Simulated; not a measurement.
# What other settings do to the phonons of PtSe2 monolayer (2H)

Which inputs matter for the phonons of PtSe2 monolayer (2H), and which break the run?

Method: DFT PBE, scalar-relativistic, plane waves, PAW.

## (1) Set-up

The cell holds 3 atoms: 1 Pt and 2 Se. Its edges and angles: a = 3.640 Å, b = 3.640 Å, c = 30.460 Å, α = 90.0°, β = 90.0°, γ = 120.0°. Vacuum lies along c.

## (2) Linear response at the zone centre

The cell comes from relaxations at this level that are not shown. The zone centre comes first: it holds the modes that light can see, as far as symmetry allows. No field response is asked, since the mesh shows no gap.

The input, input.yaml:

```yaml
crystal:
  lattice:
    - [3.6403644546, 0.0, 0.0]
    - [-1.8201822273, 3.1526480967, 0.0]
    - [0.0, 0.0, 30.46]
  atoms:
    - { symbol: Pt, position: [0.3333333333, 0.6666666667, 0.3282994091] }
    - { symbol: Se, position: [0.6666666667, 0.3333333333, 0.3765500768] }
    - { symbol: Se, position: [0.6666666667, 0.3333333333, 0.2800487414] }
  periodic: [true, true, false]
kpoints:
  mp_grid: { grid: [18, 18, 1] }
hamiltonian:
  xc: pbe
scf:
  occupations: { method: methfessel_paxton, width: 0.2 }
output:
  eigenvalues: true
phonons:
  method: dfpt
```

Launch:

```console
dft run input.yaml --threads 4 --pin off --max-ram 14336MiB --backend cpu --events-out ev --progress --plain --runs-dir out
```

Numbers of over 12 decimals in the logs are rounded to 6 here.

The log of the run:

```text
Warning: crystal.symmetry: narrowed to the stabiliser of the run's FFT grids — unitary ops 12 → 6. A phonons.method: dfpt run fills in the rows of the dynamical matrix that it does not solve by its symmetry operations, which is exact only for operations that map its FFT grids onto themselves: filled in by any other, the frequencies could depend on the order in which like atoms are typed, or, by more than the grids' own error, on where the crystal sits among the grids' points. Excluded: 6 operations. The run can therefore solve more perturbations, solve them on more k-points, or both, and cost more. [rest of the remark cut]
Engine: dft, aarch64-unknown-linux-gnu
Pseudopotentials: kind: paw
Pseudopotential: Pt, paw, valence charge 18, recommended cutoff 420 eV (normal), Pt.paw
Pseudopotential: Se, paw, valence charge 16, recommended cutoff 420 eV (normal), Se.paw
Functional definition: PBE
  parameter kappa = 0.804
  parameter beta = 0.066725
  exchange = pbe_x(kappa = kappa, mu = beta*pi^2/3)
  correlation = pbe_c(beta = beta)
Crystal: 3 atoms, lattice volume = 349.583 Å³
Basis set: ecut = 420 eV, 6773 PW (Γ), exchange–correlation on 50×50×432 points (8 copies of the dense FFT grid, shifted against one another)
Bands: 30, of which v1, the nominal top of the filled ones, is band 25 counted from 1 (24 counted from 0)
Symmetry: 12 space group operations
k-points: 91 of 324 (irreducible under 2 space group operations, time reversal used)
Non-local potential: Pt, projectors of the file, l = 0: 3, l = 1: 2, l = 2: 2, l = 3: 1
Non-local potential: Se, projectors of the file, l = 0: 2, l = 1: 2, l = 2: 3, l = 3: 1
PAW form: soft (Blöchl's): semilocal exchange-correlation on the pseudo side does not see the compensation charge
PAW one-centre angular grid: Pt, 590 points (default); XC on 64 Gauss nodes
PAW one-centre angular grid: Se, 590 points (default); XC on 64 Gauss nodes
Initial density: superposition of atomic densities (neutral atoms: chi_scale 0, normalization atom), corrected by the library's trained network
Initial wavefunctions: pseudopotential atomic-orbital guess
Functional: x = pbe(κ = 0.804, μ = 0.219515), c = pbe(β = 0.066725)
SCF iter   1: F=—  HF=-23460.999630 eV  |F-HF|=—  |Δ(HF+E_count)|=         —  Δρ=2.49e-3  dr2=2.28e-2  ethr=1.77e-3  ⟨swp⟩=11.7  Hψ=15773  notcnv=0
preconditioner: auto → LDOS  [metal: Δε(μ)=0.045 eV  Ē_g=8.870 eV  σ=0.200 eV  W_gap=0.19  n_scr=18 (ndim 8)  ℏωp=9.3 eV  f_vac=0.782  D(μ)=2.31/eV (n_scr^D=10)  β→1.0]
SCF iter   2: F=—  HF=-23460.993179 eV  |F-HF|=—  |Δ(HF+E_count)|=   6.45e-3  S|Δr|=    0.00e0  Δρ=5.54e-4  dr2=1.69e-3  ethr=4.57e-5  ⟨swp⟩=3.2  Hψ=6888  notcnv=0
SCF iter   3: F=—  HF=-23460.993567 eV  |F-HF|=—  |Δ(HF+E_count)|=   3.89e-4  S|Δr|=    0.00e0  Δρ=3.81e-4  dr2=9.93e-4  ethr=3.39e-6  ⟨swp⟩=4.0  Hψ=6970  notcnv=0
SCF iter   4: F=—  HF=-23460.993283 eV  |F-HF|=—  |Δ(HF+E_count)|=   2.85e-4  S|Δr|=    0.00e0  Δρ=6.99e-5  dr2=2.00e-5  ethr=1.99e-6  ⟨swp⟩=3.2  Hψ=5502  notcnv=0
SCF iter   5: F=—  HF=-23460.993294 eV  |F-HF|=—  |Δ(HF+E_count)|=   1.10e-5  S|Δr|=    0.00e0  Δρ=1.38e-5  dr2=2.46e-6  ethr=3.99e-8  ⟨swp⟩=4.4  Hψ=6829  notcnv=0
SCF iter   6: F=—  HF=-23460.993399 eV  |F-HF|=—  |Δ(HF+E_count)|=   1.06e-4  S|Δr|=    0.00e0  Δρ=5.47e-6  dr2=3.61e-7  ethr=4.91e-9  ⟨swp⟩=2.2  Hψ=4743  notcnv=0
SCF iter   7: F=—  HF=-23460.993399 eV  |F-HF|=—  |Δ(HF+E_count)|=   4.94e-8  S|Δr|=    0.00e0  Δρ=1.72e-6  dr2=2.55e-8  ethr=7.21e-10  ⟨swp⟩=3.0  Hψ=5668  notcnv=0
SCF iter   8: F=—  HF=-23460.993400 eV  |F-HF|=—  |Δ(HF+E_count)|=   1.84e-7  S|Δr|=    0.00e0  Δρ=2.63e-7  dr2=3.68e-10  ethr=5.10e-11  ⟨swp⟩=3.3  Hψ=4542  notcnv=0
SCF iter   9: F=—  HF=-23460.993400 eV  |F-HF|=—  |Δ(HF+E_count)|=   2.63e-9  S|Δr|=    0.00e0  Δρ=5.43e-8  dr2=1.06e-11  ethr=1.00e-12  ⟨swp⟩=3.8  Hψ=6279  notcnv=0
SCF iter  10: F=-23460.993400 eV  HF=-23460.993400 eV  |F-HF|=7.28e-12  |Δ(HF+E_count)|=  3.78e-10  S|Δr|=    0.00e0  Δρ=1.39e-8  dr2=6.30e-13  ethr=1.00e-12  ⟨swp⟩=14.9  Hψ=19606  notcnv=0
SCF 1 converged in 10 iterations: F = -23460.993400 eV  dr2 = 6.30e-13
  greatest PAW one-centre occupation: 1.000 electrons in one spin orbital (limit 2), on the Pt atom at site 0 (counted from 0), in its partial waves of l = 0
DFPT response loops at Γ: preconditioner auto → none (partly filled bands, converged f_vac=0.781); β = 0.50; Broyden in place of MSR1
SCF converged after 10 iterations
Stability not checked: this state was not tested for a lower state beside it, because cold or Methfessel-Paxton smearing, or corrected tetrahedra, fill the levels in a way that the test cannot read (fill_not_monotonic; see scf.lower_state_search)
Free energy (F): -23460.993400 eV
Harris-Foulkes:  -23460.993400 eV  (|F-HF|=7.28e-12)
Internal energy: -23460.990509 eV  (E = F + TS)
E sigma→0 (E₀):  -23460.992677 eV
Entropy (-TS):   -0.002891 eV (-0.964 meV/atom)
Fermi energy:    -4.712665 eV
Step filling:    the computed levels leave a gap of 0.0000 eV = 0.0 smearing widths at the electron count; against every level under it full and every level over it empty, smearing changes F+E_penalty+E_count by -3.437 meV and its σ→0 estimate by -2.715 meV
--- Per-component energies (eV) ---
  E_band       = -1843.481181
  E_kinetic    = 871.242365
  E_local      = -128134.017602  (includes V_loc(G=0)·N_el)
  E_nonlocal   = -988.356805
  E_hartree    = 63379.459775
  E_xc         = -468.021041
  E_vxc        = -496.265543  (∫ρ·V_xc dr)
  E_paw        = -13278.959066  (= ΣΔE_a)
  E_vpaw       = 144.997843  (= ΣTr[D̂ρ^β])
  E_aug_tail   = -0.000996  (compensation charges beyond the density's cutoff)
  E_ewald      = 55157.662862
  E_smearing   = -0.002891  (= −TS)
  E_closure    = -0.000000  (closes the sum)
  Σ components = -23460.993400   (vs F -23460.993400, Δ=0.00e0)
--- Band table (eV; the first three rows and the last of 91) ---
  k-point 0: bands = [... 21 lower, -7.2118, -6.1919, -4.1392, -4.1392, -3.9130, -3.9130, -2.1026, -0.4058, ... 1 higher]
  k-point 1: bands = [... 21 lower, -7.2469, -6.1504, -4.2766, -4.1087, -4.0948, -3.9848, -1.8792 (-1.8792°), -0.3502, ... 1 higher]
  k-point 2: bands = [... 21 lower, -7.3527, -6.0602, -4.5897, -4.4732, -4.1856, -4.0239, -1.3935 (-1.3935°), -0.2069, ... 1 higher]
  k-point 90: bands = [... 21 lower, -8.0786, -7.3611, -7.0960, -5.5976, -4.3294, -3.4851, -0.4507, 1.3387, ... 1 higher]
  ° read free of the cell's end (the report's vacuum.weakly_bound_levels)
--- Phonons (Γ-DFPT): 6 representative perturbations + reference, on 91 of 324 k-points (Σ response iterations 32) ---
  ASR residual: 1.401e-4 → 0.000e0 eV/Å²; symmetrization residual: 5.029e-5 eV/Å²
  The last average, over the group as it would stand without the narrowing to the FFT grids, took up to 7.469e-6 eV/Å² of the zone centre's force constants
  ASR residual per site (eV/Å²): 1.40e-4 2.80e-5 4.88e-5
  Γ frequencies (cm⁻¹): 0.00 0.00 0.00 101.89 101.89 110.98 110.98 124.42 190.63
  non-analytic LO–TO correction: not included (Born effective charges unavailable; polar crystals: no LO–TO splitting at Γ)
```

Elapsed: 4.5 min, on 4 threads of Arm Neoverse V1, shared host; peak memory 2.9 GiB.

Reading the cycles: dr2 is the Hartree energy of the density residual (eV), the measure of convergence; HF is the Harris–Foulkes estimate of the energy, which meets the free energy F at convergence.

Numbers from this step:

| Property | Result |
| --- | --- |
| gap on the k-mesh | 0 eV |
| sum-rule residual before enforcement | 1.40e-4 eV/Å² |
| point group | -6m2 |
| area per atom | 3.826 Å² |
| highest optical mode at the zone centre (no LO-TO term) | 190.6 cm⁻¹ |
| lowest optical zone-centre mode | 101.9 cm⁻¹ |

Patterns of degenerate modes are one choice out of their space. The modes at Γ (shares of kinetic energy by element, %):

```tsv
mode	frequency (cm⁻¹)	symmetry	Pt %	Se %
1	0.0	acoustic	55	45
2	0.0	acoustic	55	45
3	0.0	acoustic	55	45
4	101.9	E''	0	100
5	101.9	E''	0	100
6	111.0	E'	45	55
7	111.0	E'	45	55
8	124.4	A2''	45	55
9	190.6	A1'	0	100
```

Displacements in mode 4 (101.9 cm⁻¹), the largest set to 1:
```
Pt1  0.00  0.00  0.00
Se2  0.17  1.00  0.00
Se3 -0.17 -1.00  0.00
```

Displacements in mode 6 (111.0 cm⁻¹), the largest set to 1:
```
Pt1  0.00  0.81  0.00
Se2  0.00 -1.00  0.00
Se3  0.00 -1.00  0.00
```

Before it was imposed, the acoustic sum rule was missed by 1.4e-4 eV/Å². Small misses are needed for a sound result but don't prove that mesh and cutoff are converged. The lowest optical mode is real, 102 cm⁻¹.

## (3) Response at finite wavevector

Stability and thermal properties need the whole zone. Linear response on a 4×4×1 q mesh gives force constants as far as a supercell of that size would.

Edit input.yaml of step 2 so:

```diff
@@ -11,3 +11,3 @@
 kpoints:
-  mp_grid: { grid: [18, 18, 1] }
+  mp_grid: { grid: [20, 20, 1] }
 hamiltonian:
@@ -20 +20,10 @@
   method: dfpt
+  qmesh: [4, 4, 1]
+  temperatures: { t_max: 1000, t_step: 50 }
+  qpath:
+    path:
+      - [0.0, 0.0, 0.0]
+      - [0.5, 0.0, 0.0]
+      - [0.33333333, 0.33333333, 0.0]
+      - [0.0, 0.0, 0.0]
+    npoints: 10
```

The log of the run:

```text
[...]
Crystal: 3 atoms, lattice volume = 349.583 Å³
Basis set: ecut = 420 eV, 6773 PW (Γ), exchange–correlation on 50×50×432 points (8 copies of the dense FFT grid, shifted against one another)
Bands: 30, of which v1, the nominal top of the filled ones, is band 25 counted from 1 (24 counted from 0)
Symmetry: 12 space group operations
k-points: 44 of 400 (irreducible under 6 space group operations, time reversal used)
[...]
SCF iter   1: F=—  HF=-23461.000645 eV  |F-HF|=—  |Δ(HF+E_count)|=         —  Δρ=2.45e-3  dr2=2.25e-2  ethr=1.77e-3  ⟨swp⟩=11.3  Hψ=7449  notcnv=0
[...]
SCF iter  10: F=-23460.993936 eV  HF=-23460.993936 eV  |F-HF|=0.00e0  |Δ(HF+E_count)|=   1.55e-9  S|Δr|=    0.00e0  Δρ=1.66e-8  dr2=8.76e-13  ethr=1.00e-12  ⟨swp⟩=14.8  Hψ=9238  notcnv=0
SCF 1 converged in 10 iterations: F = -23460.993936 eV  dr2 = 8.76e-13
[...]
phonons: the bands overlap, so this run is a metal and interpolates without the dipole-dipole term. If the crystal is really an insulator or semiconductor, its LO-TO splitting is missing
NSCF: frozen V_eff on 44 k-points
[...]
DFPT response loops at q = (0, 0, 0) (fractional): preconditioner auto → none (partly filled bands, converged f_vac=0.781); β = 0.50; Broyden in place of MSR1
[...]
SCF converged after 10 iterations
[...]
Free energy (F): -23460.993936 eV
[...]
Internal energy: -23460.993442 eV  (E = F + TS)
E sigma→0 (E₀):  -23460.993813 eV
Entropy (-TS):   -0.000494 eV (-0.165 meV/atom)
Fermi energy:    -4.711208 eV
[...]
--- Band table (eV; the first three rows and the last of 44) ---
  k-point 0: bands = [... 21 lower, -7.2142, -6.1940, -4.1421, -4.1421, -3.9162, -3.9162, -2.1052, -0.4065, ... 1 higher]
  k-point 1: bands = [... 21 lower, -7.2427, -6.1601, -4.2548, -4.1173, -4.0667, -3.9746, -1.9207 (-1.9207°), -0.3611, ... 1 higher]
  k-point 2: bands = [... 21 lower, -7.3284, -6.0801, -4.5260, -4.3956, -4.1399, -4.0473, -1.5013 (-1.5013°), -0.2432, ... 1 higher]
  k-point 43: bands = [... 21 lower, -8.0181, -7.8579, -7.6229, -5.4959, -4.2294, -3.5522, -0.3126, 0.3894, ... 1 higher]
  ° read free of the cell's end (the report's vacuum.weakly_bound_levels)
--- Phonons (Γ-DFPT): 6 representative perturbations + reference (Σ response iterations 34) ---
  ASR residual: 1.138e-4 → 0.000e0 eV/Å²; symmetrization residual: 3.432e-5 eV/Å²
[...]
ASR residual per site (eV/Å²): 1.14e-4 5.20e-5 1.69e-5
  Γ frequencies (cm⁻¹): 0.00 0.00 0.00 102.17 102.17 110.23 110.23 125.87 191.83
--- Phonons (arbitrary-q DFPT): 4 irreducible q on the 4×4×1 mesh ---
  q = [0.0000, 0.0000, 0.0000] (star 1, of the zone-centre solve; hermiticity 1.04e-5, symmetrization 1.14e-11, taken by the last average 2.79e-6): 0.00 0.00 0.00 102.17 102.17 110.23 110.23 125.87 191.83
  q = [0.0000, 0.2500, 0.0000] (star 6, 9 solved perturbations on 210 of 400 k-point pairs; hermiticity 5.18e-6, symmetrization 9.31e-9, taken by the last average 3.79e-6): -36.59 19.17 24.42 73.36 86.69 93.00 106.70 121.45 188.25
[...]
q = [0.2500, 0.2500, 0.0000] (star 6, 6 solved perturbations in 1830 linear systems a pass and spin channel, the states on 400 of 400 k-point pairs; hermiticity 3.58e-6, symmetrization 6.05e-9, taken by the last average 2.49e-6): 36.59 39.08 62.84 87.84 119.61 122.87 134.61 138.59 181.34
  sum rule: each row above includes the acoustic sum rule's correction from the zone centre's row sums; it moved no ω² by more than (0.42 cm⁻¹)²
  mesh force constants: q→R imaginary residual 3.59e-18; ASR residual 1.138e-4 → 0.000e0 eV/Å²; symmetrization residual 6.217e-15 eV/Å²
  interpolated dispersion: 31 rows × 9 modes
  density of states and harmonic sums: on the 20×20×1 q-mesh, interpolated from the force constants of a 4×4×1 supercell (no non-analytic term)
  largest difference from the sums on the solved wave vectors: F 4.57e-2 eV, S 5.99e-5 and C_V 1.43e-5 eV/K
  zero-point energy: 0.052526 eV/cell   skipped modes (ω ≤ 0): 19, of them read as no rigid motion or as one in doubt: 16 (3.900e-1 modes/cell left out, lowest -44.67 cm⁻¹)   left out of the sums: 4.42e-2 of the cell's modes: C_V's classical limit lies that fraction below 3 k_B per atom; for a crystal, a wire or a layer, F and S can be off by more, and a phonons.interpolated_qmesh denser along its periods is the remedy for the sampling
```

It took 35 min on 4 threads; peak memory 7.5 GiB; 2.3 h of CPU time.

This step gave:

```
sum-rule residual before enforcement                    : 1.14e-4 eV/Å²
lowest frequency on the path                            : -44.44 cm⁻¹
highest frequency on the path or at a solved wavevector : 191.8 cm⁻¹
highest optical mode at the zone centre (no LO-TO term) : 191.8 cm⁻¹
lowest optical zone-centre mode                         : 102.2 cm⁻¹
lowest mode on the q mesh (acoustic modes at Γ apart)   : -36.59 cm⁻¹
```

Frequencies (cm⁻¹) solved at each irreducible wavevector; negative means imaginary. Frequencies by wavevector, by row:

```tsv
q in reciprocal lattice units	star	mode 1	mode 2	mode 3	mode 4	mode 5	mode 6	mode 7	mode 8	mode 9
0 0 0	1	0	0	0	102.2	102.2	110.2	110.2	125.9	191.8
0 0.25 0	6	-36.6	19.2	24.4	73.4	86.7	93	106.7	121.5	188.2
0 -0.5 0	3	53.5	59	68.2	86.9	126.4	127.4	137.2	140	175.2
0.25 0.25 0	6	36.6	39.1	62.8	87.8	119.6	122.9	134.6	138.6	181.3
```

Symmetry leaves 4 wavevectors to solve. The lowest mode among them, the acoustic zeros apart, lies at q = (0, 0.25, 0) and is imaginary, 36.6i cm⁻¹, so the energy falls along it. Between them the interpolated path dips to 44i cm⁻¹.

## (4) Test: looser force threshold

The change under test: looser force threshold. Small displacements give small forces, which a loose threshold can swamp. Against the base run the input also has finite displacements, to which this key belongs, in place of linear response, in the unit cell, a 18×18×1 k mesh and a cap on SCF iterations.

input.yaml, the sections that differ from step 3:

```yaml
kpoints:
  mp_grid: { grid: [18, 18, 1] }
scf:
  occupations: { method: methfessel_paxton, width: 0.2 }
  max_iter: 90
phonons:
  method: fd
  supercell: [1, 1, 1]
  dr2_threshold: 0.0001
  amplitude: 0.002
# crystal, hamiltonian, output: as in step 3
```

The log of the run:

```text
Warning: phonons.dr2_threshold = 1e-4 eV is looser than this run's default, which is 1e-7 eV or tighter. The error in the forces grows as the threshold's square root, so leave the key out unless less accurate forces are enough
[...]
Crystal: 3 atoms, lattice volume = 349.583 Å³
Basis set: ecut = 420 eV, 6773 PW (Γ), exchange–correlation on 50×50×432 points (8 copies of the dense FFT grid, shifted against one another)
Bands: 30, of which v1, the nominal top of the filled ones, is band 25 counted from 1 (24 counted from 0)
Symmetry: 12 space group operations
k-points: 37 of 324 (time reversal used)
[...]
SCF iter   1: F=—  HF=-23461.000077 eV  |F-HF|=—  |Δ(HF+E_count)|=         —  Δρ=2.49e-3  dr2=2.30e-2  ethr=1.77e-3  ⟨swp⟩=11.6  Hψ=6366  notcnv=0
[...]
SCF iter   5: F=-23460.993398 eV  HF=-23460.993400 eV  |F-HF|=1.93e-6  |Δ(HF+E_count)|=   1.61e-5  S|Δr|=    0.00e0  Δρ=1.34e-5  dr2=2.49e-6  ethr=3.91e-8  ⟨swp⟩=18.9  Hψ=8645  notcnv=0
SCF 1 converged in 5 iterations: F = -23460.993398 eV  dr2 = 2.49e-6
[...]
Symmetry: 2 space group operations
k-points: 91 of 324 (time reversal used)
[...]
iter 1 solved again at ethr=3.03e-8 eV; its pass at ethr=3.10e-3 eV (dr2=1.51e-5 eV) is discarded
[...]
SCF iter   2: F=-23460.993390 eV  HF=-23460.993392 eV  |F-HF|=1.89e-6  |Δ(HF+E_count)|=   4.68e-6  S|Δr|=    0.00e0  Δρ=1.92e-5  dr2=2.06e-6  ethr=2.82e-8  ⟨swp⟩=9.1  Hψ=15728  notcnv=0
SCF 2 converged in 2 iterations: F = -23460.993390 eV  dr2 = 2.06e-6
[...]
SCF iter   2: F=-23460.993386 eV  HF=-23460.993396 eV  |F-HF|=9.94e-6  |Δ(HF+E_count)|=   4.81e-6  S|Δr|=    0.00e0  Δρ=3.55e-5  dr2=7.31e-6  ethr=3.05e-8  ⟨swp⟩=9.7  Hψ=17269  notcnv=0
SCF 3 converged in 2 iterations: F = -23460.993386 eV  dr2 = 7.31e-6
[...]
SCF iter   2: F=-23460.993390 eV  HF=-23460.993391 eV  |F-HF|=1.58e-6  |Δ(HF+E_count)|=   1.69e-6  S|Δr|=    0.00e0  Δρ=2.81e-5  dr2=2.41e-6  ethr=8.12e-8  ⟨swp⟩=7.3  Hψ=19417  notcnv=0
SCF 4 converged in 2 iterations: F = -23460.993390 eV  dr2 = 2.41e-6
[...]
SCF iter   2: F=-23460.993385 eV  HF=-23460.993394 eV  |F-HF|=9.05e-6  |Δ(HF+E_count)|=   5.16e-6  S|Δr|=    0.00e0  Δρ=3.47e-5  dr2=6.61e-6  ethr=2.70e-8  ⟨swp⟩=9.4  Hψ=17146  notcnv=0
SCF 5 converged in 2 iterations: F = -23460.993385 eV  dr2 = 6.61e-6
WARN: the harmonic batch's force constants are those of the typed 0.002 Å and are not confirmed by those of another step (scf.occupations.method, Limitations): at a shorter step the SCFs' stop would leave too much of the work: a tighter phonons.dr2_threshold lets one be taken
SCF converged after 5 iterations
[...]
Free energy (F): -23460.993398 eV
[...]
Internal energy: -23460.990507 eV  (E = F + TS)
E sigma→0 (E₀):  -23460.992675 eV
Entropy (-TS):   -0.002891 eV (-0.964 meV/atom)
Fermi energy:    -4.709926 eV
[...]
--- Forces (eV/Å), atoms counted from 1 ---
  atom   1  Pt    -0.00000000     0.00000000     0.00000000
  atom   2  Se    -0.00000000    -0.00000000    -0.00002817
  atom   3  Se    -0.00000000     0.00000000     0.00002817
  max |Σ_I F_I| component: 1.97e-17 eV/Å
--- Band table (eV; the first three rows and the last of 37) ---
  k-point 0: bands = [... 21 lower, -7.2090, -6.1895, -4.1365, -4.1365, -3.9102, -3.9102, -2.0999, -0.4045, ... 1 higher]
  k-point 1: bands = [... 21 lower, -7.2441, -6.1481, -4.2739, -4.1059, -4.0920, -3.9820, -1.8765 (-1.8765°), -0.3488, ... 1 higher]
  k-point 2: bands = [... 21 lower, -7.3498, -6.0578, -4.5870, -4.4704, -4.1828, -4.0211, -1.3909 (-1.3909°), -0.2052, ... 1 higher]
  k-point 36: bands = [... 21 lower, -8.1560, -7.8250, -7.6490, -5.4787, -4.2279, -3.5489, -0.2439, 0.2981, ... 1 higher]
  ° read free of the cell's end (the report's vacuum.weakly_bound_levels)
--- Phonons: 4 displaced members + reference (amplitude 0.002 Å, Σ member SCF iterations 8) ---
  symmetry images taken by strict's conditions (phonons.symmetry_images: auto; settled by no image being taken that strict refuses)
  ASR residual: 2.829e-1 → 0.000e0 eV/Å²; symmetrization residual: 1.652e-2 eV/Å²
  largest component of a force at the reference: 2.8e-5 eV/Å
  ASR residual per site (eV/Å²): 2.83e-1 2.13e-2 2.13e-2
  Γ frequencies (cm⁻¹): 0.00 0.00 0.00 101.81 101.81 111.53 111.53 123.14 195.11
[...]
zero-point energy: 0.053347 eV/cell   skipped modes (ω ≤ 0): 3   left out of the sums: 8.33e-4 of the cell's modes: C_V's classical limit lies that fraction below 3 k_B per atom; for a crystal, a wire or a layer, F and S can be off by more, and a phonons.interpolated_qmesh denser along its periods is the remedy for the sampling
```

Elapsed: 50 s, on 4 threads; peak memory 1.2 GiB.

The run finished. A setting was moved off its sound value on purpose, so it serves as a test and not as the result.

The fault put into the input: a force threshold too loose for the displacement.

[end of part 1 of 2]

[Logs are printed without paths, hosts, clocks, repeated set-up lines and the standing remarks that a program may print on its own settings, such as how far it seeks lower states.]

[Hosts, paths, dates, database ids (printed as entryN), source tags and the programs' standing remarks are cut or masked in the printed files.]
